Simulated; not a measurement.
## SnOs (built on the sites of a database entry of ZrRu): heat capacity C_V against temperature, fitted and tested on a withheld row

System: SnOs (built on the sites of a database entry of ZrRu), 1 Sn and 1 Os in the cell, space group Pm-3m. Cell as run: a = 3.254, b = 3.254, c = 3.254 Å, angles 90.0, 90.0, 90.0°, 2 atoms. From the study “SnOs (built on the sites of a database entry of ZrRu): from the cell to its phonons”.

Method: DFT PBE, scalar-relativistic, plane waves, norm-conserving pseudopotentials. Settings shared by all rows: cutoff 1006.82 eV, 12×12×12 k-mesh, 4×4×4 q-mesh, Methfessel-Paxton occupations, smearing width 0.15 eV. The program's warnings: eigensolver not converged. Spin-orbit coupling is left out, which can matter for the heavy elements here. A phonon run warned that its eigensolver left some bands unconverged in a pass. The starting cell was built on a prototype and not taken from a measurement, so the phase need not exist. These are harmonic frequencies at zero temperature: anharmonic shifts, linewidths and thermal expansion are left out.

Harmonic thermodynamic functions per atom, from the density of states. Interpolated from a 4×4×4 q mesh.

The table, with one value held back:

```tsv
temperature (K)	heat capacity C_V (J/mol-atom/K)
0	0.00
50	9.37
100	18.50
200	23.03
300	?
400	24.44
500	24.62
600	24.72
700	24.78
800	24.82
900	24.84
1000	24.86
```

Q: Fit the rows given and predict the heat capacity C_V at temperature = 300 K.

**Law.** At high temperature the harmonic heat capacity approaches 3R as C_V = 3R (1 − Θ²/20T² + b/T⁴), a parabola in 1/T², with Θ the second-moment Debye temperature. Only rows above 0.85 × 3R are used. In symbols, C_V = c0 + c1 w + c2 w², w = 10⁴/T², with heat capacity C_V in J/mol-atom/K.

**Fit.** Least squares on 8 rows gives c0 = 24.9438, c1 = -8.17 and c2 = 2.0584.

```tsv
temperature (K)	w	computed	fit	computed − fit
200	0.25	23.03	23.030	0.000
400	0.0625	24.44	24.441	-0.001
500	0.04	24.62	24.620	0.000
600	0.027778	24.72	24.718	0.002
700	0.020408	24.78	24.778	0.002
800	0.015625	24.82	24.817	0.003
900	0.012346	24.84	24.843	-0.003
1000	0.01	24.86	24.862	-0.002
```

The intercept, 24.94, stands against 3R = 24.94 J/(mol K). From the linear term, Θ = √(−20 × 10⁴ c1 / c0) = 256 K.

**Prediction.** At temperature = 300 K, w = 0.11111, so the law predicts 24.061 J/mol-atom/K. The computed value is 24.06 J/mol-atom/K, within one unit of its last digit of the prediction. The row lies between fitted rows, so this is an interpolation. The miss is of the size of the rounding of the printed values.

Cost of the run (DFPT phonons, PBE, SnOs, 2 atoms, k-mesh 12×12×12, cutoff 1006.8 eV, q-mesh 4×4×4): 10 min of wall time on 4 threads of Arm Neoverse V2, shared host.

[Logs are printed without paths, hosts, clocks, repeated set-up lines and the standing remarks that a program may print on its own settings, such as how far it seeks lower states.]

[Hosts, paths, dates, database ids (printed as entryN), source tags and the programs' standing remarks are cut or masked in the printed files.]
